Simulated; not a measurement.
# Sr2CrO4 (I4/mmm): Hubbard U and Hund's J by constrained RPA

Aim: U, U′ and J for the Cr t2g shell of Sr2CrO4 (I4/mmm).

Program: an electronic-structure code. Level of theory: non-magnetic LDA, then constrained RPA, plane waves, PAW. Results are calculated unless marked as measured.

### Step 1. The starting structure

It takes space group I4/mmm (No. 139, tetragonal). The conventional cell has a = 3.772 Å, b = 3.772 Å, c = 12.632 Å, α = 90.00°, β = 90.00°, γ = 90.00°. Nearest to Sr lie 9 O at 2.49 to 2.67 Å. Nearest to Cr lie 6 O at 1.89 to 1.97 Å. Nearest to O lie 1 Cr at 1.97 Å and 5 Sr at 2.49 to 2.67 Å. Nearest to O lie 2 Cr at 1.89 Å and 4 Sr at 2.64 Å. Farther neighbours and most contacts between anions are not listed.

The cell and positions are those that the Materials Project relaxed with its own functionals (PBE, PBE+U or r2SCAN), kept fixed. The program's search for lower electronic states was switched off, so nothing shows that the state found is the lowest. The default PAW set here is soft_2. Its files were made with PBE.

### Step 2. LDA bands and orbital weights

This step: DFT, LDA, plane waves, PAW.

Input file input.yaml:

```yaml
crystal:
  lattice:
    - [1.88615198, -1.88615198, 6.31618754]
    - [-1.88615198, 1.88615198, 6.31618754]
    - [-1.88615198, -1.88615198, -6.31618754]
  atoms:
    - { symbol: Sr, position: [0.64628022, 0.64628022, 0.0] }
    - { symbol: Sr, position: [0.35371978, 0.35371978, 0.0] }
    - { symbol: Cr, position: [0.0, 0.0, 0.0] }
    - { symbol: O, position: [0.84368432, 0.84368432, 0.0] }
    - { symbol: O, position: [0.15631568, 0.15631568, 0.0] }
    - { symbol: O, position: [0.5, 0.0, 0.5] }
    - { symbol: O, position: [0.0, 0.5, 0.5] }
kpoints:
  mp_grid: { grid: [12, 12, 12] }
  band_path:
    path:
      - [[0.0, 0.0, 0.0], [0.0, 0.0, 0.5], [0.25, 0.25, 0.25], [0.0, 0.5, 0.0], [0.0, 0.0, 0.0], [0.5, 0.5, -0.5], [0.27229376, 0.72770624, -0.27229376]]
      - [[-0.27229376, 0.27229376, 0.27229376], [0.0, 0.0, 0.0]]
      - [[0.0, 0.0, 0.5], [-0.04458752, 0.04458752, 0.5]]
      - [[0.5, 0.5, -0.04458752], [0.5, 0.5, -0.5]]
    npoints: 10
hamiltonian:
  xc: lda
scf:
  occupations: { method: gaussian, width: 0.08 }
  n_extra_bands: 19
  max_iter: 150
  lower_state_search: "off"
output:
  eigenvalues: true
  fatbands: true
  write_density: true
  write_potential: true
  elf: true
  volumetric_format: npy
```

The run is started by

```sh
dft run input.yaml --threads 3 --pin off --max-ram 92160MiB --backend cuda --events-out ev --progress --plain --runs-dir out --devices 1 --max-vram 13GiB  # rebuilt from the run's record
```

Numbers of over 12 decimals in the logs are rounded to 6 here.

The program printed:

```text
basis.fft_grid_basis auto: the FFT boxes are laid along the combinations [[1, -1, 0], [0, 1, 0], [1, 0, 1]] of the cell's own vectors, 5.335, 6.856 and 3.772 Å long. The dense box has 36×48×27 points. Along the cell's own vectors, as sized, it would have 48×48×48, 2.37 times as many. Of the 16 symmetry operations that the crystal satisfies within crystal.symmetry.tolerance (time reversal apart; of a slab, those that  [...]
scf.n_extra_bands = 19 over 29 filled bands (N_el = 58.0): the run solves 48 bands
GPUs: using 1 of 1 available (devices: 1).
Engine: dft, x86_64-unknown-linux-gnu
Pseudopotentials: kind: paw
Pseudopotential: Sr, paw, valence charge 10, recommended cutoff 420 eV (normal), Sr.paw
Pseudopotential: Cr, paw, valence charge 14, recommended cutoff 420 eV (normal), Cr.paw
Pseudopotential: O, paw, valence charge 6, recommended cutoff 420 eV (normal), O.paw
Functional definition: SPW92
  exchange = slater_x
  correlation = pw_c
device memory: the entry about to start is reckoned to put 3.1 GiB on a device that reports 36.9 GiB free (of which the cap on the GPU budget leaves the run 13.0 GiB)
GPU FFT provider: cuFFT
GPU libraries: cuBLAS 13.8.2, cuFFT 12.4.0, cuSOLVER 12.3.4
Crystal: 7 atoms, lattice volume = 89.881 Å³
Basis set: ecut = 420 eV, 1761 PW (Γ), FFT grids on a1−a2, a2, a1+a3
Bands: 48, of which v1, the nominal top of the filled ones, is band 29 counted from 1 (28 counted from 0)
Symmetry: 16 space group operations
Space group: I4/mmm (ITA 139), of the structure as read, at distance tolerance 4.5e-5 Å
k-points: 163 of 1728
Non-local potential: Sr, projectors of the file, l = 0: 3, l = 1: 2, l = 2: 2
Non-local potential: Cr, projectors of the file, l = 0: 3, l = 1: 2, l = 2: 3, l = 3: 1
Non-local potential: O, projectors of the file, l = 0: 2, l = 1: 2, l = 2: 1
PAW form: soft (Blöchl's): semilocal exchange-correlation on the pseudo side does not see the compensation charge
PAW frozen core: Sr, regenerated for the run's functional, and the local potential with it (the file was generated under x = pbe(κ = 0.804, μ = 0.219515), c = pbe(β = 0.066725))
PAW frozen core: Cr, regenerated for the run's functional, and the local potential with it (the file was generated under x = pbe(κ = 0.804, μ = 0.219515), c = pbe(β = 0.066725))
PAW frozen core: O, regenerated for the run's functional, and the local potential with it (the file was generated under x = pbe(κ = 0.804, μ = 0.219515), c = pbe(β = 0.066725))
PAW one-centre angular grid: Sr, 110 points (default); XC on 64 Gauss nodes
PAW one-centre angular grid: Cr, 590 points (default); XC on 64 Gauss nodes
PAW one-centre angular grid: O, 110 points (default); XC on 64 Gauss nodes
Initial density: superposition of atomic densities (neutral atoms: chi_scale 0, normalization atom), corrected by the library's trained network
Initial wavefunctions: pseudopotential atomic-orbital guess
GPU buffer pool allocated for 46656 grid points (all kernels)
GPU transforms: local potential and band sums: pruned to the plane-wave sphere, on 36×45×25
Functional: x = slater, c = lda
SCF iter   1: F=—  HF=-12441.094930 eV  |F-HF|=—  |Δ(HF+E_count)|=         —  Δρ=1.64e-2  dr2=2.05e-1  ethr=1.77e-3  ⟨swp⟩=7.0  Hψ=37761  notcnv=0  defer=1159
preconditioner: auto → LDOS  [metal: Δε(μ)=0.002 eV  Ē_g=16.138 eV  σ=0.080 eV  W_gap=0.01  n_scr=24 (ndim 8)  ℏωp=26.6 eV  f_vac=0.014  D(μ)=4.90/eV (n_scr^D=50)  β→1.0]
SCF iter   2: F=—  HF=-12441.063094 eV  |F-HF|=—  |Δ(HF+E_count)|=   3.18e-2  Δρ=1.14e-2  dr2=6.75e-2  ethr=3.54e-4  ⟨swp⟩=2.0  Hψ=13870  notcnv=0  defer=2106
SCF iter   3: F=—  HF=-12441.042692 eV  |F-HF|=—  |Δ(HF+E_count)|=   2.04e-2  Δρ=1.71e-3  dr2=2.26e-3  ethr=1.16e-4  ⟨swp⟩=2.0  Hψ=10441  notcnv=0  defer=2106
SCF iter   4: F=—  HF=-12441.042178 eV  |F-HF|=—  |Δ(HF+E_count)|=   5.14e-4  Δρ=4.11e-4  dr2=1.60e-4  ethr=3.90e-6  ⟨swp⟩=2.0  Hψ=9441  notcnv=0  defer=2106
SCF iter   5: F=—  HF=-12441.042137 eV  |F-HF|=—  |Δ(HF+E_count)|=   4.10e-5  Δρ=1.92e-4  dr2=5.68e-5  ethr=2.75e-7  ⟨swp⟩=2.0  Hψ=8671  notcnv=0  defer=2106
SCF iter   6: F=—  HF=-12441.042520 eV  |F-HF|=—  |Δ(HF+E_count)|=   3.83e-4  Δρ=1.41e-4  dr2=2.53e-5  ethr=9.79e-8  ⟨swp⟩=1.0  Hψ=5966  notcnv=0  defer=2100
SCF iter   7: F=—  HF=-12441.042517 eV  |F-HF|=—  |Δ(HF+E_count)|=   3.57e-6  Δρ=2.52e-5  dr2=5.24e-7  ethr=4.35e-8  ⟨swp⟩=1.6  Hψ=5915  notcnv=0  defer=2100
SCF iter   8: F=—  HF=-12441.042516 eV  |F-HF|=—  |Δ(HF+E_count)|=   1.18e-7  Δρ=1.26e-5  dr2=1.35e-7  ethr=1.72e-10  ⟨swp⟩=11.5  Hψ=37839  notcnv=0
SCF iter   9: F=-12441.042516 eV  HF=-12441.042516 eV  |F-HF|=1.73e-10  |Δ(HF+E_count)|=   2.33e-8  Δρ=1.38e-6  dr2=7.56e-10  ethr=1.72e-10  ⟨swp⟩=2.0  Hψ=13250  notcnv=0
SCF 1 converged in 9 iterations: F = -12441.042516 eV  dr2 = 7.56e-10
  greatest PAW one-centre occupation: 1.000 electrons in one spin orbital (limit 2), on the Cr atom at site 2 (counted from 0), in its partial waves of l = 0
device memory: the entry about to start is reckoned to put 2.0 GiB on a device that reports 45.0 GiB free (of which the cap on the GPU budget leaves the run 13.0 GiB)
NSCF: frozen V_eff on 94 k-points
SCF converged after 9 iterations
Free energy (F): -12441.042516 eV
Harris-Foulkes:  -12441.042516 eV  (|F-HF|=1.73e-10)
Internal energy: -12441.027496 eV  (E = F + TS)
E sigma→0 (E₀):  -12441.035006 eV
Entropy (-TS):   -0.015020 eV (-2.146 meV/atom)
Fermi energy:    10.811473 eV
--- Per-component energies (eV) ---
  E_band       = -344.007323
  E_kinetic    = 1530.621117
  E_local      = -4692.863233  (includes V_loc(G=0)·N_el)
  E_nonlocal   = 691.489612
  E_hartree    = 1735.669786
  E_xc         = -774.827105
  E_vxc        = -878.336553  (∫ρ·V_xc dr)
  E_paw        = -6918.904327  (= ΣΔE_a)
  E_vpaw       = -466.268001  (= ΣTr[D̂ρ^β])
  E_aug_tail   = 0.010437  (compensation charges beyond the density's cutoff)
  E_ewald      = -4013.564865
  E_core_change = 1.341082  (= ΣΔE_core)
  E_smearing   = -0.015020  (= −TS)
  E_closure    = 0.000000  (closes the sum)
  Σ components = -12441.042516   (vs F -12441.042516, Δ=0.00e0)
--- Band table (eV; the first three rows and the last of 163) ---
  k-point 0: bands = [... 25 lower, 8.8557, 8.9178, 8.9178, 9.4083, 10.5202, 10.5202, 11.4597, 12.4439, ... 15 higher]
  k-point 1: bands = [... 25 lower, 8.6148, 8.8166, 8.9073, 9.7875, 10.5171, 10.5531, 11.8630, 12.5806, ... 15 higher]
  k-point 2: bands = [... 25 lower, 8.3590, 8.6668, 8.9275, 10.3936, 10.6169, 10.7103, 12.7732, 12.9082, ... 15 higher]
  k-point 162: bands = [... 25 lower, 8.0217, 8.8295, 8.8295, 9.4100, 10.7862, 10.7862, 11.4553, 12.8795, ... 15 higher]
```

Wall time 25 s (1 × NVIDIA H100 80GB HBM3 (shared by 6 runs) with 3 threads of AMD EPYC 7R13 (Zen 3), shared host); peak memory 1.2 GiB; 58 s of CPU time.

Electronic bands along the path, in eV, zero at the Fermi level:

```csv
point,band 26,band 27,band 28,band 29,band 30,band 31,band 32,band 33
Γ,-1.96,-1.89,-1.89,-1.40,-0.29,-0.29,0.65,1.63
halfway,-2.34,-2.24,-1.95,0.10,0.12,0.19,2.48,3.01
X,-2.28,-1.97,-1.71,0.82,0.86,0.91,3.20,3.72
halfway,-2.14,-1.97,-1.78,0.83,0.85,0.92,3.19,3.84
P,-1.97,-1.94,-1.94,0.84,0.84,0.93,3.18,4.14
halfway,-2.68,-2.18,-2.08,0.30,0.66,0.73,2.70,4.07
N,-2.52,-2.32,-2.15,-0.17,0.53,0.64,1.43,3.63
halfway,-2.55,-2.24,-1.90,-0.26,-0.22,0.02,1.31,2.59
Γ,-1.96,-1.89,-1.89,-1.40,-0.29,-0.29,0.65,1.63
halfway,-2.39,-1.95,-1.95,-1.40,-0.15,-0.15,0.65,1.91
M,-2.79,-1.98,-1.98,-1.40,-0.03,-0.03,0.64,2.07
halfway,-2.79,-2.25,-2.01,-0.38,-0.08,0.05,1.29,2.77
S,-2.51,-2.44,-2.11,-0.16,0.50,0.62,1.42,3.61
jump to S0,-2.51,-2.44,-2.11,-0.16,0.50,0.62,1.42,3.61
halfway,-2.50,-2.26,-1.90,-0.26,-0.13,0.09,1.32,2.66
Γ,-1.96,-1.89,-1.89,-1.40,-0.29,-0.29,0.65,1.63
jump to X,-2.28,-1.97,-1.71,0.82,0.86,0.91,3.20,3.72
halfway,-2.30,-1.98,-1.72,0.82,0.85,0.91,3.20,3.73
R,-2.34,-2.01,-1.72,0.79,0.84,0.88,3.19,3.75
jump to G,-2.34,-2.01,-1.72,0.79,0.84,0.88,3.19,3.75
halfway,-2.44,-2.21,-2.01,-0.03,0.06,0.23,2.70,2.75
M,-2.79,-1.98,-1.98,-1.40,-0.03,-0.03,0.64,2.07
```

Of the projections kept (Cr 3d, O 2p), the largest for each band there; the rest of the weight can lie on other orbitals:

```csv
point,band 26,band 27,band 28,band 29,band 30,band 31,band 32,band 33
Γ,O 2p 0.96,O 2p 0.98,O 2p 0.98,Cr 3d 1.00,Cr 3d 0.65,Cr 3d 0.65,Cr 3d 0.81,Cr 3d 0.60
X,O 2p 0.95,O 2p 0.99,O 2p 0.98,Cr 3d 0.65,Cr 3d 0.67,Cr 3d 0.66,Cr 3d 0.56,O 2p 0.03
P,O 2p 0.99,O 2p 0.96,O 2p 0.96,Cr 3d 0.66,Cr 3d 0.66,Cr 3d 0.65,Cr 3d 0.56,O 2p 0.05
N,O 2p 0.95,O 2p 0.96,O 2p 0.91,Cr 3d 0.72,Cr 3d 0.68,Cr 3d 0.67,Cr 3d 0.72,Cr 3d 0.54
Γ,O 2p 0.96,O 2p 0.98,O 2p 0.98,Cr 3d 1.00,Cr 3d 0.65,Cr 3d 0.65,Cr 3d 0.81,Cr 3d 0.60
M,O 2p 0.84,O 2p 0.97,O 2p 0.97,Cr 3d 1.00,Cr 3d 0.63,Cr 3d 0.63,Cr 3d 0.80,Cr 3d 0.64
```

Valence density in the ac plane of the conventional cell at fractional y = 0.000, with atoms of Sr and Cr and O within 0.2 Å of it. It is the smooth field of the valence electrons, not physical close to the nuclei.

Values in e/Å³, 24 rows by 14 columns, each cell a mean:
```
12  7  2  1  1  2  4  5  3  1  1  1  4  9
 1  1  0  0  0  0  1  1  1  0  0  0  1  1
 3  2  1  0  0  0  0  0  0  0  0  0  1  2
 7  5  2  1  0  0  0  0  0  0  0  1  3  6
 3  2  1  0  0  0  0  0  0  0  0  1  1  3
 0  0  0  0  0  0  0  0  0  0  0  0  0  0
 1  1  0  0  0  0  0  0  0  0  0  0  0  1
 2  2  2  1  0  0  0  0  0  0  0  1  2  2
 2  3  2  1  0  0  0  0  0  0  0  2  3  2
 2  2  1  0  0  0  0  0  0  0  0  1  1  2
 0  0  0  0  0  1  1  1  1  1  0  0  0  0
 0  0  0  0  1  3  5  6  4  2  1  0  0  0
 0  0  0  0  1  2  4  5  3  1  0  0  0  0
 1  1  0  0  0  0  1  1  0  0  0  0  0  1
 2  2  2  1  0  0  0  0  0  0  0  1  2  2
 2  3  2  1  0  0  0  0  0  0  0  2  3  2
 2  2  1  0  0  0  0  0  0  0  0  1  1  2
 0  0  0  0  0  0  0  0  0  0  0  0  0  0
 1  1  0  0  0  0  0  0  0  0  0  0  0  1
 5  4  1  0  0  0  0  0  0  0  0  1  2  4
 6  4  2  1  0  0  0  0  0  0  0  1  3  5
 1  1  1  0  0  0  0  0  0  0  0  0  1  1
 3  2  1  0  0  1  1  1  1  1  0  0  1  2
17 10  3  1  1  3  5  6  4  2  1  1  6 13
```
Columns run along a (3.8 Å), rows up along c (12.6 Å), edges of the conventional cell, whose origin can differ from the input's. Atoms in or near the plane, at fractional coordinates: Sr at (0.00, 0.65), Sr at (0.00, 0.35), Cr at (0.00, 0.00), O at (0.00, 0.84), O at (0.00, 0.16), O at (0.50, 0.50), O at (0.50, 0.00).

ELF in the ac plane of the conventional cell at fractional y = 0.000, with atoms of Sr and Cr and O within 0.2 Å of it. It is the smooth field of the valence electrons, not physical close to the nuclei.

Ten even steps from '_' (0.02) to '@' (0.88), each cell a mean:
```
%%##==..++%%####%%%%--::++%%
----::..::==****++--....::--
####**==..____..__..::++####
++##@@##==..______::**%%%%**
%%%%%%##==..______::++%%%%%%
====--::..__________..::--==
**++==::____________..--==++
**%%@@##--________..++%%@@##
::**@@%%==________..**@@%%==
%%%%%%==....::::....::**%%%%
==--::..==**%%%%##++::..::==
____..==%%%%##++%%@@##::____
______--##%%%%##%%%%**::____
##**--..::==******--..::==**
**%%@@**::____..____==%%%%##
::**@@%%==________..**@@%%==
%%%%%%**::__________--##%%%%
----::..______________..::--
****++==::________..--==++**
##%%@@##==..______::**%%@@##
++%%%%##--..______..++%%%%##
****++--....::::......--++**
==--::..--**##%%##++::..::==
@@%%++::**%%##++##%%--::**@@
```
Columns run along a (3.8 Å), rows up along c (12.6 Å), edges of the conventional cell, whose origin can differ from the input's. Atoms in or near the plane, at fractional coordinates: Sr at (0.00, 0.65), Sr at (0.00, 0.35), Cr at (0.00, 0.00), O at (0.00, 0.84), O at (0.00, 0.16), O at (0.50, 0.50), O at (0.50, 0.00).

(Continued in part 2 of 2.)

[Paths, hosts, dates, memory and timing lines, banners, echoed tables and standing remarks are left out of the program output.]

[Logs are printed without paths, hosts, clocks, repeated set-up lines and the standing remarks that a program may print on its own settings, such as how far it seeks lower states.]

[Runs of the session that timed out or met a known fault of the program may be left out.]

[Hosts, paths, dates, database ids (printed as entryN), source tags and the programs' standing remarks are cut or masked in the printed files.]
